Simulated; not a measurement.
# Al(100) / 1 layer LiF / Fe(100): current against voltage, part 2 of 2

Aim: the current through Al(100) / 1 layer LiF / Fe(100) against voltage, with the density solved under bias.

unnamed code; plane-wave DFT, PBE+D3(BJ), PAW files, collinear spin; relaxation of a short slab with its lowest layers held; PAW set soft_1 (the session's first sound run).

So far. Step 2 (Relaxation of a short slab): One spacing between layers goes from 2.90 Å at the start to 2.13 Å. The largest force component on a free atom ends at 0.019 eV/Å, under the tolerance of 0.03, after 16 steps.

## Step 3: Under bias

Bulk layers are now laid under and over the relaxed middle, so that the leads repeat exactly. The density is solved on a 7×7 mesh with one point along the slab's normal, since vacuum closes the cell; the transmission takes a finer 20×20 mesh, because tunnelling weighs small parts of the zone. The current is taken at 300 K, and the energy step of 0.036 eV resolves that Fermi function; the density is filled with the wider smearing of 0.1 eV, which the coarser mesh needs. The outer part of each lead acts as a reservoir. Both signs of the bias are run because the two electrodes differ.

This step: plane-wave DFT, PBE, PAW files, collinear spin; density and current solved under bias between two reservoirs (Landauer), middle relaxed in a short slab, bulk layers laid on; PAW set soft_1.

System of this step: Al(100) / 1 layer LiF / Fe(100). The cell holds 30 atoms: 13 Al, 1 F, 1 Li and 15 Fe. Cell: a = 2.862 Å, b = 2.862 Å, c = 63.612 Å, α = 90.0°, β = 90.0°, γ = 90.0°. It derives from LiF and Al and Fe. Regions: left lead, 13 atoms (13 Al); barrier, 2 atoms (1 F and 1 Li); right lead, 15 atoms (15 Fe). Vacuum lies along c.

input.yaml

```yaml
crystal:
  lattice:
    - [2.862347037, 0.0, 0.0]
    - [0.0, 2.862347037, 0.0]
    - [0.0, 0.0, 63.6117516924]
  atoms:
    - { symbol: Al, position: [0.0, 0.0, 0.11004256] }
    - { symbol: Al, position: [0.5, 0.5, 0.1418603444] }
    - { symbol: Al, position: [0.0, 0.0, 0.1736781287] }
    - { symbol: Al, position: [0.5, 0.5, 0.2054959131] }
    - { symbol: Al, position: [0.0, 0.0, 0.2373136975] }
    - { symbol: Al, position: [0.5, 0.5, 0.2691314819] }
    - { symbol: Al, position: [0.0, 0.0, 0.3009492663] }
    - { symbol: Al, position: [0.5, 0.5, 0.3327670507] }
    - { symbol: Al, position: [0.0, 0.0, 0.3645848351] }
    - { symbol: Al, position: [0.5, 0.5, 0.3964026195] }
    - { symbol: Al, position: [0.0, 0.0, 0.4282204039] }
    - { symbol: Al, position: [0.5, 0.5, 0.4609576911] }
    - { symbol: Al, position: [0.0, 0.0, 0.4930290197] }
    - { symbol: F, position: [0.0, 0.0, 0.541451855] }
    - { symbol: Li, position: [0.5, 0.5, 0.5374633459] }
    - { symbol: Fe, position: [0.0, 0.0, 0.5749700441], spin: 3.0 }
    - { symbol: Fe, position: [0.5, 0.5, 0.5962010888], spin: 3.0 }
    - { symbol: Fe, position: [0.0, 0.0, 0.6187977312], spin: 3.0 }
    - { symbol: Fe, position: [0.5, 0.5, 0.6413943736], spin: 3.0 }
    - { symbol: Fe, position: [0.0, 0.0, 0.663991016], spin: 3.0 }
    - { symbol: Fe, position: [0.5, 0.5, 0.6865876584], spin: 3.0 }
    - { symbol: Fe, position: [0.0, 0.0, 0.7091843008], spin: 3.0 }
    - { symbol: Fe, position: [0.5, 0.5, 0.7317809432], spin: 3.0 }
    - { symbol: Fe, position: [0.0, 0.0, 0.7543775856], spin: 3.0 }
    - { symbol: Fe, position: [0.5, 0.5, 0.776974228], spin: 3.0 }
    - { symbol: Fe, position: [0.0, 0.0, 0.7995708704], spin: 3.0 }
    - { symbol: Fe, position: [0.5, 0.5, 0.8221675128], spin: 3.0 }
    - { symbol: Fe, position: [0.0, 0.0, 0.8447641552], spin: 3.0 }
    - { symbol: Fe, position: [0.5, 0.5, 0.8673607976], spin: 3.0 }
    - { symbol: Fe, position: [0.0, 0.0, 0.88995744], spin: 3.0 }
magnetization:
  spin_polarized: true
kpoints:
  mp_grid: { grid: [7, 7, 1] }
hamiltonian:
  xc: pbe
  pseudopotentials: { kind: paw, paw: { folder: soft_1 } }
scf:
  occupations: { method: fermi_dirac, width: 0.1 }
  max_iter: 80
output:
  current_voltage:
    leads: [[4, 6], [23, 25]]
    bias: [0.5, -0.5, 1.0, -1.0]
    kmesh: [20, 20]
    de: 0.036
    electrode_ends: [12, 15]
  write_potential: true
  write_density: true
  volumetric_format: npy
  elf: true
```

Run with:

```console
dft run input.yaml --threads 4 --pin off --max-ram 15360MiB --backend cpu --events-out ev --progress --plain --runs-dir out
```

Numbers of over 12 decimals in the logs are rounded to 6 here.

The log of the run:

```text
[...]
Crystal: 30 atoms, lattice volume = 521.173 Å³
Basis set: ecut = 420 eV, 10169 PW (Γ)
Bands: 201, of which v1, the nominal top of the filled ones, is band 145 counted from 1 (144 counted from 0)
Symmetry: 8 space group operations
[...]
k-points: 10 of 49
[...]
Starting moments: Σ|m| = 45 μB on 15 of 30 sites
[...]
SCF iter   1: F=—  HF=-75204.971401 eV  |F-HF|=—  |Δ(HF+E_count)|=         —  Δρ=4.14e-2 (↑4.14e-2 ↓3.46e-2)  dr2=4.16e2  dr2_m=4.11e0  M=36.322 μB ∫|m|=36.853 μB  β_m=0.30  ethr=3.10e-3  ⟨swp⟩=8.6  Hψ=18683  notcnv=0  defer=94
[...]
SCF iter  17: F=-75207.780380 eV  HF=-75207.780380 eV  |F-HF|=3.01e-9  |Δ(HF+E_count)|=   1.15e-9  Δρ=2.75e-7 (↑2.75e-7 ↓1.90e-7)  dr2=5.65e-9  dr2_m=6.38e-11  M=35.618 μB ∫|m|=37.408 μB  ethr=2.44e-11  ⟨swp⟩=13.6  Hψ=17553  notcnv=0
SCF 1 converged in 17 iterations: F = -75207.780380 eV  dr2 = 5.65e-9
[...]
bias +0 V, iteration  1: dr2 2.62e-1 eV, mean Fermi level 8.6610 eV
bias +0 V, iteration  2: dr2 1.47e-1 eV, mean Fermi level 8.6612 eV
bias +0 V, iteration  3: dr2 2.86e-3 eV, mean Fermi level 8.6548 eV
bias +0 V, iteration  4: dr2 1.02e-3 eV, mean Fermi level 8.6576 eV
bias +0 V, iteration  5: dr2 9.86e-4 eV, mean Fermi level 8.6566 eV
bias +0 V, iteration  6: dr2 6.24e-4 eV, mean Fermi level 8.6577 eV
bias +0 V, iteration  7: dr2 1.96e-4 eV, mean Fermi level 8.6570 eV
bias +0 V, iteration  8: dr2 3.42e-5 eV, mean Fermi level 8.6572 eV
bias +0 V, iteration  9: dr2 1.70e-4 eV, mean Fermi level 8.6571 eV
bias +0 V, iteration 10: dr2 3.04e-5 eV, mean Fermi level 8.6573 eV
bias +0 V, iteration 11: dr2 3.16e-5 eV, mean Fermi level 8.6573 eV
bias +0 V, iteration 12: dr2 4.84e-6 eV, mean Fermi level 8.6572 eV
bias +0 V, iteration 13: dr2 4.93e-6 eV, mean Fermi level 8.6572 eV
bias +0 V, iteration 14: dr2 1.38e-6 eV, mean Fermi level 8.6573 eV
bias +0 V, iteration 15: dr2 1.36e-7 eV, mean Fermi level 8.6573 eV
bias +0 V, iteration 16: dr2 4.69e-8 eV, mean Fermi level 8.6573 eV
bias +0.5 V, iteration  1: dr2 3.21e2 eV, mean Fermi level 8.7816 eV
bias +0.5 V, iteration  2: dr2 2.87e1 eV, mean Fermi level 8.6859 eV
bias +0.5 V, iteration  3: dr2 1.68e0 eV, mean Fermi level 8.6550 eV
bias +0.5 V, iteration  4: dr2 8.72e-2 eV, mean Fermi level 8.6407 eV
bias +0.5 V, iteration  5: dr2 7.87e-2 eV, mean Fermi level 8.6357 eV
bias +0.5 V, iteration  6: dr2 6.38e-2 eV, mean Fermi level 8.6477 eV
bias +0.5 V, iteration  7: dr2 1.06e-3 eV, mean Fermi level 8.6401 eV
bias +0.5 V, iteration  8: dr2 1.81e-3 eV, mean Fermi level 8.6400 eV
bias +0.5 V, iteration  9: dr2 3.54e-3 eV, mean Fermi level 8.6396 eV
bias +0.5 V, iteration 10: dr2 5.71e-4 eV, mean Fermi level 8.6408 eV
bias +0.5 V, iteration 11: dr2 1.04e-4 eV, mean Fermi level 8.6405 eV
bias +0.5 V, iteration 12: dr2 4.65e-5 eV, mean Fermi level 8.6408 eV
bias +0.5 V, iteration 13: dr2 4.30e-5 eV, mean Fermi level 8.6406 eV
bias +0.5 V, iteration 14: dr2 2.02e-5 eV, mean Fermi level 8.6407 eV
bias +0.5 V, iteration 15: dr2 4.00e-6 eV, mean Fermi level 8.6407 eV
bias +0.5 V, iteration 16: dr2 2.12e-6 eV, mean Fermi level 8.6407 eV
bias +0.5 V, iteration 17: dr2 1.03e-6 eV, mean Fermi level 8.6407 eV
bias +0.5 V, iteration 18: dr2 5.81e-7 eV, mean Fermi level 8.6407 eV
bias +0.5 V, iteration 19: dr2 2.07e-7 eV, mean Fermi level 8.6407 eV
bias +0.5 V, iteration 20: dr2 1.71e-7 eV, mean Fermi level 8.6407 eV
bias +0.5 V, iteration 21: dr2 2.17e-8 eV, mean Fermi level 8.6407 eV
bias -0.5 V, iteration  1: dr2 1.46e-2 eV, mean Fermi level 8.6736 eV
bias -0.5 V, iteration  2: dr2 1.06e-2 eV, mean Fermi level 8.6747 eV
bias -0.5 V, iteration  3: dr2 1.54e-3 eV, mean Fermi level 8.6745 eV
[...]
bias -1 V, iteration  3: dr2 7.00e-3 eV, mean Fermi level 8.6921 eV
bias -1 V, iteration  4: dr2 7.14e-4 eV, mean Fermi level 8.6913 eV
bias -1 V, iteration  5: dr2 7.74e-4 eV, mean Fermi level 8.6921 eV
bias -1 V, iteration  6: dr2 1.74e-4 eV, mean Fermi level 8.6914 eV
bias -1 V, iteration  7: dr2 4.89e-5 eV, mean Fermi level 8.6915 eV
bias -1 V, iteration  8: dr2 3.67e-5 eV, mean Fermi level 8.6916 eV
bias -1 V, iteration  9: dr2 1.39e-5 eV, mean Fermi level 8.6915 eV
bias -1 V, iteration 10: dr2 2.25e-6 eV, mean Fermi level 8.6916 eV
bias -1 V, iteration 11: dr2 8.99e-7 eV, mean Fermi level 8.6915 eV
bias -1 V, iteration 12: dr2 6.58e-7 eV, mean Fermi level 8.6915 eV
bias -1 V, iteration 13: dr2 4.40e-7 eV, mean Fermi level 8.6915 eV
bias -1 V, iteration 14: dr2 4.07e-8 eV, mean Fermi level 8.6915 eV
transmission: 464 of 4620 steps passed
transmission: 927 of 4620 steps passed
[...]
transmission: 4620 of 4620 steps passed
[...]
SCF converged after 17 iterations
Magnetization: 35.6178 μB (162.3089 up, 126.6911 down)
Absolute magnetization: 37.4096 μB (∫|ρ↑−ρ↓|, with the PAW one-centre terms)
[...]
Per-site moments (μB) at R_I (Å): [(1.800071907848674e-5, 1.180718), (1.0893453369517252e-5, 1.180718), (-1.338321078957997e-5, 1.180718), (-2.7359144814380604e-5, 1.180718), (-6.723948836730134e-5, 1.180718), (-8.894739532836717e-5, 1.180718), (-0.000133833, 1.180718), (-0.000112997, 1.180718), (-0.000160948, 1.180718), (-6.360395416151719e-5, 1.180718), (8.731797813688262e-5, 1.180718), (-0.000189133, 1.180718), (- [...]
Free energy (F): -75207.780380 eV
[...]
Internal energy: -75207.101994 eV  (E = F + TS)
E sigma→0 (E₀):  -75207.441187 eV
Entropy (-TS):   -0.678386 eV (-22.613 meV/atom)
Fermi energy:    8.658161 eV
[...]
--- Band table (eV; the first three rows and the last of 20) ---
  k-point 0 ↑: bands = [... 141 lower, 7.6124, 7.6702, 7.6839, 7.7552, 7.8550, 7.8767, 7.8767, 7.9254, ... 52 higher]
  k-point 1 ↑: bands = [... 141 lower, 7.6271, 7.6372, 7.6753, 7.6965, 7.7009, 7.8393, 7.9007, 7.9383, ... 52 higher]
  k-point 2 ↑: bands = [... 141 lower, 7.4319, 7.4350, 7.4945, 7.5056, 7.5460, 7.6041, 7.6734, 7.6849, ... 52 higher]
  k-point 9 ↓: bands = [... 141 lower, 9.8362, 9.8417, 10.1226, 10.1359, 10.2179, 10.2639, 10.2704, 10.2978, ... 52 higher]
--- Current–voltage curve ---
  leads      : [4, 6] from 7.00 to 27.24 and [23, 25] from 37.93 to 56.61 Å, reservoirs outside 19.88 and 44.72
  electrodes : end at 31.36 and 36.57 Å
  density    : 246 bands, filled at a thermal energy of 1.000e-1 eV; current at 300 K
  bias (V)   current (A)   every other point   every other energy   edges, levels   drop (V)   electrons moved   misfit (meV)   iterations
        +0      0.0000e0            0.0000e0             0.0000e0        0.0000e0     +0.000            0.00e0           49.9   16
      +0.5     1.2188e-6           1.2239e-6            1.2129e-6       1.5980e-8     +0.492           8.46e-3           50.4   21
      -0.5    -1.6836e-6          -1.7296e-6           -1.6815e-6       5.8666e-9     -0.483          -8.42e-3           49.2   12
        +1     2.1777e-6           2.1328e-6            2.1783e-6       4.1664e-9     +0.986           1.69e-2           50.7   15
        -1    -4.3802e-6          -4.2194e-6           -4.3786e-6       1.3080e-7     -0.949          -1.65e-2           45.4   14
  At 0 V the conductance is 3.0399e-6 S, 3.7103e13 S/m².
```

Wall time 56 min (4 threads of Arm Neoverse V1, shared host); peak memory 4.5 GiB; 3.4 h of CPU time.

This step gave:

```yaml
free_energy: -75207.7804 eV
energy_at_zero_smearing: -75207.4412 eV
fermi_energy: 8.658 eV
magnetization: 35.62 μB
absolute_magnetization: 37.41 μB
conductance_at_0_v: 3.71e13 S/m²
conductance_at_0_v_per_cell: 0.03923 G₀
current_at_0p5_v: 1.22e-6 A
voltage_drop_at_0p5_v: 0.4924 V
current_at_minus_0p5_v: -1.68e-6 A
voltage_drop_at_minus_0p5_v: -0.4825 V
current_at_1_v: 2.18e-6 A
voltage_drop_at_1_v: 0.9865 V
current_at_minus_1_v: -4.38e-6 A
voltage_drop_at_minus_1_v: -0.9486 V
cell_area: 8.193 Å²
```

Cell area 8.193 Å². Current through one cell against bias:

| bias (V) | I (μA) | current ampere up (μA) | current_ampere down (μA) |
| --- | --- | --- | --- |
| -1.000 | -4.38 | -3.28 | -1.10 |
| -0.500 | -1.68 | -1.23 | -0.454 |
| 0.000 | 0 | 0 | 0 |
| 0.500 | 1.22 | 0.996 | 0.223 |
| 1.000 | 2.18 | 1.83 | 0.343 |

Curves for up to five of the biases; the window between the two Fermi levels is ±V/2. The transmission per spin, zone mean, spin up by energy, zero at the mean Fermi level; read off at these points:

```csv
energy (eV),0 V,0.5 V,-0.5 V,1 V,-1 V
-0.792,-,-,-,0.0375,0.0616
-0.684,-,-,-,0.0344,0.104
-0.576,-,-,-,0.0285,0.184
-0.468,-,0.0432,0.0733,0.0405,0.100
-0.324,-,0.0402,0.0894,0.0393,0.0938
-0.216,0.0545,0.0420,0.0779,0.0399,0.0999
-0.108,0.0803,0.0432,0.0600,0.0417,0.0802
0.000,0.0546,0.0507,0.0656,0.0431,0.0770
0.108,0.0543,0.0619,0.0628,0.0451,0.0732
0.216,0.0687,0.0562,0.0638,0.0511,0.0716
0.324,-,0.0523,0.0640,0.0585,0.0746
0.468,-,0.0629,0.0768,0.0629,0.0740
0.576,-,-,-,0.0571,0.0754
0.684,-,-,-,0.0695,0.0796
0.792,-,-,-,0.0646,0.0766
```

Curves for up to five of the biases; the window between the two Fermi levels is ±V/2. The transmission per spin, zone mean, spin down by energy, zero at the mean Fermi level; read off at these points:

```
energy (eV)      0 V    0.5 V   -0.5 V      1 V     -1 V
     -0.792        -        -        -   0.0121   0.0175
     -0.720        -        -        -   0.0102   0.0189
     -0.648        -        -        -   0.0109   0.0162
     -0.612        -        -        -   0.0123   0.0275
     -0.540        -   0.0161   0.0219   0.0162   0.0247
     -0.468        -   0.0125   0.0245   0.0191   0.0226
     -0.396        -   0.0136   0.0326   0.0148   0.0180
     -0.360        -   0.0154   0.0385   0.0207   0.0222
     -0.288   0.0183   0.0184   0.0292  0.00694   0.0244
     -0.216   0.0129   0.0227   0.0407  0.00552   0.0358
     -0.144   0.0227   0.0202   0.0267  0.00449   0.0303
     -0.108   0.0368   0.0354   0.0236  0.00443   0.0300
     -0.036   0.0168   0.0190   0.0223  0.00315   0.0295
      0.000   0.0249  0.00659   0.0213  0.00370   0.0300
      0.036   0.0225  0.00503   0.0177  0.00351   0.0253
      0.108   0.0436  0.00731   0.0196  0.00360   0.0377
      0.144   0.0110  0.00734   0.0214  0.00489   0.0421
      0.216  0.00781  0.00407   0.0186  0.00613   0.0242
      0.288  0.00571  0.00414   0.0251  0.00844   0.0286
      0.360        -  0.00431   0.0681   0.0144   0.0244
      0.396        -  0.00577   0.0286  0.00992   0.0243
      0.468        -  0.00744   0.0112   0.0204   0.0318
      0.540        -  0.00831  0.00645   0.0127   0.0249
      0.612        -        -        -   0.0150   0.0104
      0.648        -        -        -   0.0175  0.00797
      0.720        -        -        -   0.0211  0.00646
      0.792        -        -        -   0.0248  0.00436
```

The open channels of the leads at 0 V, zone mean by energy, zero at the Fermi level:

```csv
energy (eV),channels left up,channels_left down,channels right up,channels_right down
-0.288,1.54,1.54,2.23,1.40
-0.252,1.57,1.57,2.10,1.09
-0.216,1.55,1.55,2.21,1.04
-0.180,1.55,1.55,2.21,1.02
-0.144,1.55,1.55,2.10,0.995
-0.108,1.53,1.53,2.13,0.985
-0.072,1.57,1.57,2.08,0.965
-0.036,1.57,1.57,2.06,0.955
0.000,1.61,1.61,1.96,0.915
0.036,1.62,1.62,1.82,0.825
0.072,1.64,1.64,1.75,0.82
0.108,1.71,1.71,1.58,0.815
0.144,1.67,1.67,1.43,0.815
0.180,1.70,1.70,1.29,0.835
0.216,1.72,1.72,1.20,0.895
0.252,1.70,1.70,1.12,0.915
0.288,1.72,1.72,1.09,0.885
```

Hartree potential energy less that at 0 V, planar mean against z:

| z (Å) | 0.5 V (eV) | -0.5 V (eV) | 1 V (eV) | -1 V (eV) |
| --- | --- | --- | --- | --- |
| 0 | -0.02 | 0.0146 | -0.0379 | 0.0207 |
| 5 | 0.209 | -0.208 | 0.419 | -0.434 |
| 10 | 0.232 | -0.233 | 0.463 | -0.461 |
| 15 | 0.230 | -0.227 | 0.459 | -0.453 |
| 20 | 0.228 | -0.223 | 0.457 | -0.438 |
| 25 | 0.228 | -0.226 | 0.457 | -0.442 |
| 30 | 0.230 | -0.227 | 0.459 | -0.445 |
| 35 | -0.137 | 0.140 | -0.274 | 0.284 |
| 40 | -0.263 | 0.258 | -0.528 | 0.506 |
| 45 | -0.264 | 0.259 | -0.529 | 0.509 |
| 50 | -0.265 | 0.264 | -0.531 | 0.527 |
| 55 | -0.267 | 0.267 | -0.534 | 0.534 |
| 60 | -0.190 | 0.187 | -0.377 | 0.373 |

Spin density in the ca plane at fractional y = 0.000, with atoms of Al and F and Fe within 0.2 Å of it.

Ten even steps from '0' (0.0 e/Å³) to '9' (5.5 e/Å³), each cell a mean:
```
00000000000000000000000037300001451000014410
00000000000000000000000001000000110000001100
00000000000000000000000000000000000000000000
00000000000000000000000000000000000000000000
00000000000000000000000000000000000000000000
00000000000000000000000000000000000000000000
00000000000000000000000023200000220000002200
00000000000000000000000059500001672000026610
```
Columns run along c (16.0 Å, from fractional 0.43 to 0.68 of the cell), rows up along a (2.9 Å). Atoms in or near the plane, at fractional coordinates: Al at (0.49, 0.00), F at (0.54, 0.00), Fe at (0.57, 0.00), Fe at (0.62, 0.00), Fe at (0.66, 0.00).

ELF in the ca plane at fractional y = 0.000, with atoms of Al and F and Fe within 0.2 Å of it. It is the smooth field of the valence electrons, not physical close to the nuclei.

Ten even steps from '0' (0.04) to '9' (0.88), each cell a mean:
```
32245200145322353011583048878314873132258621
44456632465444556435883027886202332243123312
55566766766556666778873002442001112343211123
66666677666666666788863000000012234433332343
66666777766666666788873001220001223433322233
54556655666545566667873015775101222343212123
33346410255333455112783038888303552232146422
22245114045322343062583058768415994132269831
```
Columns run along c (16.0 Å, from fractional 0.39 to 0.64 of the cell), rows up along a (2.9 Å). Atoms in or near the plane, at fractional coordinates: Al at (0.43, 0.00), Al at (0.49, 0.00), F at (0.54, 0.00), Fe at (0.57, 0.00), Fe at (0.62, 0.00).

ELF of down spins in the ca plane at fractional y = 0.000, with atoms of Al and F and Fe within 0.2 Å of it. It is the smooth field of the valence electrons, not physical close to the nuclei.

Ten even steps from '0' (0.04) to '9' (0.91), each cell a mean:
```
01543224420127611687872168613413884133048731
25654345553368610478851023214521221255212212
66655556667788620134310001245542112455421124
66666666667787520000000124565455445554554455
66665666667887520012100012455554224555532245
56654455665678610267630001125531111355311113
03553334541137611588861046413412553144135521
31442223411616611685782289722403994033049930
```
Columns run along c (16.0 Å, from fractional 0.43 to 0.68 of the cell), rows up along a (2.9 Å). Atoms in or near the plane, at fractional coordinates: Al at (0.49, 0.00), F at (0.54, 0.00), Fe at (0.57, 0.00), Fe at (0.62, 0.00), Fe at (0.66, 0.00).

The biased cycles converged, and the potential of a lead differs from one period to the next by at most 51 meV, more than the few hundredths of an eV wanted.

By hand: at 1 V the transmission averages 0.0283 per spin between −V/2 and V/2, so I ≈ G0 T V = 7.748×10⁻⁵ S × 0.0283 × 1 V = 2.2e-6 A, against 2.2e-6 A from the program's sum.

## Step 4: Slope of the curve

This step: plane-wave DFT, PBE, PAW files, collinear spin; density and current solved under bias between two reservoirs (Landauer), differences of the sweep; PAW set soft_1.

dI/dV by differences against bias:

```
bias (V)  dI/dV by differences (G0 a cell)
  -0.750                            0.0696
  -0.250                            0.0435
   0.250                            0.0315
   0.750                            0.0248
```

Rectification, by row:

| \|V\| (V) | I(+V) / \|I(-V)\| |
| --- | --- |
| 0.5 | 0.724 |
| 1 | 0.4972 |

## Step 5: What came out

| Item | Value |
| --- | --- |
| conductance at 0 V | 3.7e13 S/m² |
| current density at -1 V | -5.35e13 A/m² |
| current density at -0.5 V | -2.05e13 A/m² |
| current density at 0.5 V | 1.49e13 A/m² |
| current density at 1 V | 2.66e13 A/m² |
| voltage drop at 1 V | 0.986 V |

In words: The junction passes 2.7e13 A/m² at 1 V and has a conductance of 3.7e13 S/m² at 0 V. With 0.039 G0 per surface cell the junction is in the tunnelling regime. 98.6 % of the bias falls between the cuts in the two leads at 1 V, the rest at the reservoirs. From 0.5 to 1 V in size, I/V changes by a factor of 0.89 on the positive branch (near linear) and 1.3 on the negative one (superlinear). At ±1 V the current is 2.0 times larger when the upper lead has the higher Fermi level, and the half mesh gives the same sense (2.0). The leads' potential fails to repeat by up to 51 meV, more than the few hundredths of an eV wanted. On every other k-point the current differs by up to 3.7 % (at -1 V), a sign, though no proof, that the mesh serves. A semilocal functional makes the barrier's gap too small, which is expected to leave the current too high. One magnetic start was tried, and the two spins conduct in parallel without mixing. The LiF is strained by 0.55 % in plane.

[Logs are printed without paths, hosts, clocks, repeated set-up lines and the standing remarks that a program may print on its own settings, such as how far it seeks lower states.]

[Hosts, paths, dates, database ids (printed as entryN), source tags and the programs' standing remarks are cut or masked in the printed files.]
